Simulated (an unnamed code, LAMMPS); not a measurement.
# Amorphous 63SiO2-37Rb2O (mol %) (105 atoms): a short ab initio trajectory, part 2 of 3

How do the atoms of amorphous 63SiO2-37Rb2O (mol %) (105 atoms) move, and what local order do they keep?

unnamed code; Kohn-Sham DFT, LDA, PAW (set soft_2), plane waves.

The cell: 22 Si, 26 Rb and 57 O. The quench rate of 30 K/ps is orders of magnitude faster than experiment. The starting topology of bonds comes from the classical model. The Brillouin zone is sampled at Γ only, in a cell whose shortest periodic width is 12 Å.

So far. Step 3 (Single point at the start): Neighbours are counted within 3.48 Å (O-Rb), 2.08 Å (O-Si).

### 4. Dynamics at 400 K

A Langevin thermostat couples each atom to a heat bath, at the price of damped dynamics. The time step is 1.0 fs.

Input file input.yaml:

```yaml
crystal:
  lattice:
    - [12.14687, 0.0, 0.0]
    - [0.0, 12.14687, 0.0]
    - [0.0, 0.0, 12.14687]
  atoms:
    [... the 105 atom lines of step 3 ...]
kpoints:
  mp_grid: { grid: [1, 1, 1] }
hamiltonian:
  xc: lda
scf:
  occupations: { method: fermi_dirac, width: 0.05 }
output:
  forces: true
md:
  timestep: 1.0
  n_steps: 172
  ensemble: nvt_langevin
  temperature: 400
  initial_velocities: maxwell_boltzmann
  seed: 3022
```

Launch:

```bash
> dft run input.yaml --threads 4 --pin off --max-ram 8192MiB --backend cpu --events-out ev --progress --plain --runs-dir out
```

The program printed:

```text
Warning: md: disabling space-group detection — thermal motion breaks the input geometry's symmetry, so no spatial operation reduces the k-mesh or symmetrises the density; time reversal is kept, so that k and −k are solved as one point where they differ and the mesh holds both, and exact exchange and, on two spinor components, a DFT+U term hold to it where the run has them: [...]
[...]
Crystal: 105 atoms, lattice volume = 1792.228 Å³
Basis set: ecut = 420 eV, 35033 PW (Γ)
Bands: 437, of which v1, the nominal top of the filled ones, is band 332 counted from 1 (331 counted from 0)
Symmetry: 1 space group operations
k-points: 1
[...]
SCF iter   1: F=—  HF=-127590.328395 eV  |F-HF|=—  |Δ(HF+E_count)|=         —  Δρ=1.24e-2  dr2=2.58e0  ethr=1.77e-3  ⟨swp⟩=6.0  Hψ=1993  notcnv=0  defer=92
[...]
SCF iter  10: F=-127589.634854 eV  HF=-127589.634854 eV  |F-HF|=8.64e-9  |Δ(HF+E_count)|=   1.09e-8  Δρ=1.17e-6  dr2=3.93e-8  ethr=1.51e-11  ⟨swp⟩=2.0  Hψ=1418  notcnv=0
SCF 1 converged in 10 iterations: F = -127589.634854 eV  dr2 = 3.93e-8
[...]
md step     0: t =     0.00 fs  T =   396.2 K  F+E_penalty+E_count = -127589.63485359 eV  E_kin = 5.377216 eV  (10 SCF iters)
[... from here on, the SCF cycles and remarks between the steps are left out ...]
md step     1: t =     1.00 fs  T =   397.0 K  F+E_penalty+E_count = -127589.56769719 eV  E_kin = 5.387911 eV  (8 SCF iters)
md step     2: t =     2.00 fs  T =   392.2 K  F+E_penalty+E_count = -127589.44272020 eV  E_kin = 5.323519 eV  (8 SCF iters)
md step     3: t =     3.00 fs  T =   376.7 K  F+E_penalty+E_count = -127589.27353482 eV  E_kin = 5.112534 eV  (8 SCF iters)
md step     4: t =     4.00 fs  T =   358.0 K  F+E_penalty+E_count = -127589.07379152 eV  E_kin = 4.859037 eV  (8 SCF iters)
md step     5: t =     5.00 fs  T =   336.8 K  F+E_penalty+E_count = -127588.87012923 eV  E_kin = 4.571496 eV  (6 SCF iters)
md step     6: t =     6.00 fs  T =   327.9 K  F+E_penalty+E_count = -127588.67821106 eV  E_kin = 4.449837 eV  (6 SCF iters)
md step     7: t =     7.00 fs  T =   316.4 K  F+E_penalty+E_count = -127588.50155602 eV  E_kin = 4.294275 eV  (6 SCF iters)
md step     8: t =     8.00 fs  T =   303.8 K  F+E_penalty+E_count = -127588.35188923 eV  E_kin = 4.123806 eV  (6 SCF iters)
md step     9: t =     9.00 fs  T =   297.8 K  F+E_penalty+E_count = -127588.23620148 eV  E_kin = 4.042231 eV  (6 SCF iters)
md step    10: t =    10.00 fs  T =   291.0 K  F+E_penalty+E_count = -127588.16385825 eV  E_kin = 3.949549 eV  (8 SCF iters)
md step    11: t =    11.00 fs  T =   288.3 K  F+E_penalty+E_count = -127588.13555788 eV  E_kin = 3.913565 eV  (6 SCF iters)
md step    12: t =    12.00 fs  T =   295.5 K  F+E_penalty+E_count = -127588.13972478 eV  E_kin = 4.010378 eV  (6 SCF iters)
md step    13: t =    13.00 fs  T =   293.1 K  F+E_penalty+E_count = -127588.16083894 eV  E_kin = 3.977511 eV  (6 SCF iters)
md step    14: t =    14.00 fs  T =   295.2 K  F+E_penalty+E_count = -127588.18656149 eV  E_kin = 4.006495 eV  (6 SCF iters)
md step    15: t =    15.00 fs  T =   308.5 K  F+E_penalty+E_count = -127588.20908854 eV  E_kin = 4.187216 eV  (6 SCF iters)
md step    16: t =    16.00 fs  T =   318.3 K  F+E_penalty+E_count = -127588.22199260 eV  E_kin = 4.320652 eV  (6 SCF iters)
md step    17: t =    17.00 fs  T =   324.8 K  F+E_penalty+E_count = -127588.21376457 eV  E_kin = 4.407621 eV  (6 SCF iters)
md step    18: t =    18.00 fs  T =   319.3 K  F+E_penalty+E_count = -127588.18465775 eV  E_kin = 4.333041 eV  (6 SCF iters)
md step    19: t =    19.00 fs  T =   329.5 K  F+E_penalty+E_count = -127588.13514124 eV  E_kin = 4.472308 eV  (6 SCF iters)
md step    20: t =    20.00 fs  T =   321.4 K  F+E_penalty+E_count = -127588.06880839 eV  E_kin = 4.362740 eV  (8 SCF iters)
md step    21: t =    21.00 fs  T =   311.4 K  F+E_penalty+E_count = -127587.99636973 eV  E_kin = 4.225757 eV  (6 SCF iters)
md step    22: t =    22.00 fs  T =   310.8 K  F+E_penalty+E_count = -127587.92547487 eV  E_kin = 4.218771 eV  (6 SCF iters)
md step    23: t =    23.00 fs  T =   314.4 K  F+E_penalty+E_count = -127587.86552004 eV  E_kin = 4.267421 eV  (6 SCF iters)
[...]
md step   165: t =   165.00 fs  T =   391.8 K  F+E_penalty+E_count = -127588.52137366 eV  E_kin = 5.318137 eV  (6 SCF iters)
md step   166: t =   166.00 fs  T =   402.1 K  F+E_penalty+E_count = -127588.55736842 eV  E_kin = 5.456823 eV  (6 SCF iters)
md step   167: t =   167.00 fs  T =   402.9 K  F+E_penalty+E_count = -127588.57918397 eV  E_kin = 5.468292 eV  (6 SCF iters)
md step   168: t =   168.00 fs  T =   397.1 K  F+E_penalty+E_count = -127588.59009622 eV  E_kin = 5.389072 eV  (6 SCF iters)
md step   169: t =   169.00 fs  T =   399.3 K  F+E_penalty+E_count = -127588.59209819 eV  E_kin = 5.419518 eV  (6 SCF iters)
md step   170: t =   170.00 fs  T =   406.8 K  F+E_penalty+E_count = -127588.58402819 eV  E_kin = 5.521383 eV  (8 SCF iters)
md step   171: t =   171.00 fs  T =   407.8 K  F+E_penalty+E_count = -127588.56315821 eV  E_kin = 5.534754 eV  (6 SCF iters)
md step   172: t =   172.00 fs  T =   409.6 K  F+E_penalty+E_count = -127588.54195616 eV  E_kin = 5.558880 eV  (8 SCF iters)
SCF converged after 8 iterations
Free energy (F): -127588.541956 eV
[...]
Internal energy: -127588.541956 eV  (E = F + TS)
E sigma→0 (E₀):  -127588.541956 eV
Fermi energy:    5.840323 eV
[...]
--- Forces (eV/Å), atoms counted from 1 ---
  atom   1  Si     0.13976035     1.51898026    -0.36062786
  atom   2  Si    -1.78833251     1.23029198    -2.12253328
  atom   3  Si    -0.70902495    -1.80286076     1.06088390
  atom   4  Si    -2.86863850    -2.46370394    -0.43532447
  atom   5  Si    -0.35259990     1.17159224    -1.45604686
  atom   6  Si     2.96954148     0.48633763    -0.72755288
  atom   7  Si     1.52077917    -1.33694829     0.13323694
  atom   8  Si     0.47347924     0.77377002    -2.14496510
  atom   9  Si     0.34171403    -0.21135248    -1.30866367
  atom  10  Si    -0.57681294    -0.42133470    -0.80728630
  atom  11  Si    -0.68160382     0.89677505     1.28654533
  atom  12  Si    -1.36954144    -1.82302631    -0.02022238
  atom  13  Si     0.54742404     0.52500112     1.74592881
  atom  14  Si    -1.04564012    -1.08781759     1.34937875
[...]
atom 104  O     -0.47911837     1.22435922     1.39549563
  atom 105  O      0.10581268     0.35352516    -0.24297892
  max |Σ_I F_I| component: 1.26e-4 eV/Å
--- MD trajectory: 172 steps, t = 0.0 → 172.0 fs ---
  final state: T = 409.6 K   F+E_penalty+E_count = -127588.54195616 eV   E_kin = 5.558880 eV
```

The job ended after 34 min (4 threads of Arm Neoverse V2, shared host; peak memory 2.5 GiB).

The program notes that it switched symmetry off.

The trajectory, sampled:

```
time (fs)  T (K)  potential (meV/atom)
      0.0    396                   0.0
     11.0    288                  14.3
     23.0    314                  16.9
     34.0    386                  12.2
     46.0    421                   8.6
     57.0    384                   8.7
     69.0    380                   7.8
     80.0    411                   7.2
     92.0    413                   7.3
    103.0    411                   9.3
    115.0    439                   7.8
    126.0    404                  13.1
    138.0    406                   9.3
    149.0    412                   8.6
    161.0    396                  11.0
    172.0    410                  10.4
```

Mean square displacement from the first frame to the last: Si 0.075 Å², Rb 0.16 Å², O 0.13 Å².

The mean square displacement by time lag:

```
time lag (fs)   O (Å²)  Rb (Å²)  Si (Å²)
          1.0   5.4e-5   1.4e-5   3.3e-5
          4.0   8.5e-4   2.3e-4   5.2e-4
          8.0  0.00320   9.1e-4  0.00193
         11.0  0.00570  0.00170  0.00341
         15.0  0.00966  0.00312  0.00566
         18.0   0.0129  0.00446  0.00738
         22.0   0.0173  0.00658  0.00957
         25.0   0.0207  0.00841   0.0111
         29.0   0.0252   0.0112   0.0129
         32.0   0.0287   0.0135   0.0141
         36.0   0.0333   0.0168   0.0157
         39.0   0.0367   0.0195   0.0168
         43.0   0.0412   0.0233   0.0183
         47.0   0.0453   0.0274   0.0197
         50.0   0.0482   0.0306   0.0207
         54.0   0.0518   0.0350   0.0222
         57.0   0.0544   0.0385   0.0233
         61.0   0.0577   0.0432   0.0250
         64.0   0.0603   0.0468   0.0265
         68.0   0.0639   0.0518   0.0286
         71.0   0.0667   0.0556   0.0302
         75.0   0.0705   0.0608   0.0325
         78.0   0.0734   0.0647   0.0343
         82.0   0.0772   0.0701   0.0365
         86.0   0.0811   0.0754   0.0386
```

Over the second half of 172 fs the temperature averages 415 K with swings of 18 K r.m.s. From first frame to last Rb has the largest mean square displacement, 0.16 Å² at the end; the farthest move is 0.79 Å. The count of bonds goes from 242 in the first frame to 253 in the last, by one set of cutoffs: 13 pairs passed out of them and 24 came within. The run spans 0.17 ps, too short for its means to be equilibrium values.

### 5. Structure statistics late in the run

The g(r) is a mean over the second half; what follows it is taken at the last frame.

Bonds before and after, by the cutoffs listed below:

```
pair  bonds before  bonds after  mean before (Å)  mean after (Å)  spread before (Å)  spread after (Å)
O-Rb           154          165            2.943           2.971              0.272             0.322
O-Si            88           88            1.633           1.640              0.040             0.049
```

Density 3.48 g/cm³, 17.07 Å³ an atom.

Mean of 14 frames. g(r), total and by pair (bins of 0.2 Å):

```
r (Å)  total   O-O  O-Rb   O-Si  Rb-Rb  Rb-Si  Si-Si
 1.40   0.02  0.00  0.00   0.07   0.00   0.00   0.00
 1.60   3.82  0.00  0.00  16.78   0.00   0.00   0.00
 1.80   0.43  0.00  0.00   1.90   0.00   0.00   0.00
 2.00   0.00  0.00  0.00   0.00   0.00   0.00   0.00
 2.20   0.00  0.00  0.00   0.00   0.00   0.00   0.00
 2.40   0.24  0.32  0.53   0.00   0.00   0.00   0.00
 2.60   2.12  5.25  2.13   0.00   0.00   0.00   0.00
 2.80   1.49  2.66  2.61   0.00   0.00   0.02   0.00
 3.00   0.76  0.13  1.84   0.01   0.33   0.45   3.53
 3.20   0.88  0.30  0.90   0.19   1.70   1.59   5.31
 3.40   0.95  0.60  0.83   0.58   2.42   2.40   0.45
 3.60   0.96  0.54  0.56   1.40   1.58   2.24   0.11
 3.80   1.10  0.63  0.71   1.80   1.50   2.11   0.12
 4.00   1.14  0.88  0.91   1.71   1.61   1.29   0.16
 4.20   1.18  0.95  0.82   2.06   1.10   1.12   0.60
 4.40   1.00  1.00  1.08   0.89   0.55   1.09   1.47
 4.60   0.82  0.98  1.03   0.53   0.51   0.65   0.86
 4.80   0.98  1.38  1.03   0.63   1.09   0.42   1.00
 5.00   1.17  1.52  1.26   0.83   0.88   0.82   1.18
 5.20   1.02  1.20  1.07   0.85   1.21   0.59   1.04
 5.40   0.89  0.98  0.92   0.89   0.82   0.72   0.67
 5.60   0.92  0.81  0.95   1.02   0.81   0.84   1.32
 5.80   0.88  0.78  0.93   0.97   0.69   0.90   0.95
 6.00   1.05  0.86  1.14   1.23   0.96   1.01   0.99
```

Bonds by pair of elements; cutoffs follow the first minimum of g(r), held within bounds set by covalent radii, and pairs that aren't listed don't count as bonded:

```
pair A-B  cutoff (Å)  bonds  mean length (Å)  spread (Å)  shortest (Å)  B about A  A about B
    O-Rb        3.62    165             2.97       0.322          2.40       2.90       6.35
    O-Si        2.12     88             1.64       0.049          1.53       1.54          4
```

How many atoms have how many bonded neighbours:

```
element  mean   3   4   5  6  7  8  9
      O  4.44  10  22  16  8  1  0  0
     Rb  6.35   0   1   6  9  5  3  2
     Si     4   0  22   0  0  0  0  0
```

Bond angles, per cent of each kind in bins of 5°:

```
angle (°)  Rb-O-Si  Rb-O-Rb  O-Si-O  Si-O-Si
    50–55      0.0      0.5     0.0      0.0
    55–60      0.4      1.5     0.0      0.0
    60–65      1.3      5.8     0.0      0.0
    65–70      1.3      6.3     0.0      0.0
    70–75      2.6      7.3     0.0      0.0
    75–80      4.0     13.1     0.0      0.0
    80–85      7.5     10.2     0.0      0.0
    85–90      9.3      7.3     0.0      0.0
    90–95     11.1      4.9     1.5      0.0
   95–100     11.9      6.3     3.8      0.0
  100–105      8.4      6.8    17.4      0.0
  105–110      9.3      1.5    34.1      0.0
  110–115      4.4      1.9    25.8      0.0
  115–120      5.3      2.9    14.4      0.0
  120–125      3.5      2.9     1.5      3.2
  125–130      4.9      1.9     1.5      6.5
  130–135      4.0      1.5     0.0     19.4
  135–140      3.5      4.9     0.0     16.1
  140–145      1.8      1.5     0.0     16.1
  145–150      1.3      2.9     0.0      9.7
  150–155      1.3      1.9     0.0     12.9
  155–160      0.9      1.9     0.0      6.5
  160–165      0.9      1.9     0.0      3.2
  165–170      0.4      1.0     0.0      0.0
  170–175      0.4      0.5     0.0      3.2
  175–180      0.0      1.0     0.0      3.2
```

Bond angles (no mean is given where the spread exceeds 20°):

```
  angle  count  mean (°)  spread (°)
Rb-O-Si    226         -           -
Rb-O-Rb    206         -           -
 O-Si-O    132       109         5.9
Si-O-Si     31       144        12.3
```

Oxygen atoms by the number of network formers (Si, P, Ge, B, Al, As, Ga) bound to them:

```
network formers bound to O  O atoms  per cent
                         0        0         0
                         1       26      45.6
                         2       31      54.4
```

Network units: each former by its oxygen neighbours and how many of them bridge to another former:

```
former  O neighbours  bridging O  atoms
    Si             4           2      7
    Si             4           3     12
    Si             4           4      3
```

Bond length by coordination (bonds to H left out):

```
element  coordination  atoms  mean bond length (Å)
      O             3     10                  2.06
      O             4     22                  2.43
      O             5     16                  2.58
      O             6      8                  2.75
      O             7      1                  2.83
     Rb             4      1                  2.91
     Rb             5      6                  2.94
     Rb             6      9                  2.92
     Rb             7      5                  2.95
     Rb             8      3                  3.02
     Rb             9      2                  3.16
```

First main peaks of g(r), for some of the pairs, lie near 2.7 Å (O-O), 2.7 Å (O-Rb), 1.6 Å (O-Si), 3.4 Å (Rb-Rb) and 3.1 Å (Si-Si). Counting bonds as in the table, 39 % of O atoms have 4, 35 % of Rb atoms have 6 and all Si atoms have 4 bonded neighbours. 54 % of the oxygens bridge two formers (Si) and 46 % are non-bridging. The commonest Si unit has 4 oxygens, 3 of them shared with other formers (12 of 22 atoms).

(Part 2 of 3 ends here.)

[Logs are printed without paths, hosts, clocks, repeated set-up lines and the standing remarks that a program may print on its own settings, such as how far it seeks lower states.]

[Hosts, paths, dates, database ids (printed as entryN), source tags and the programs' standing remarks are cut or masked in the printed files.]
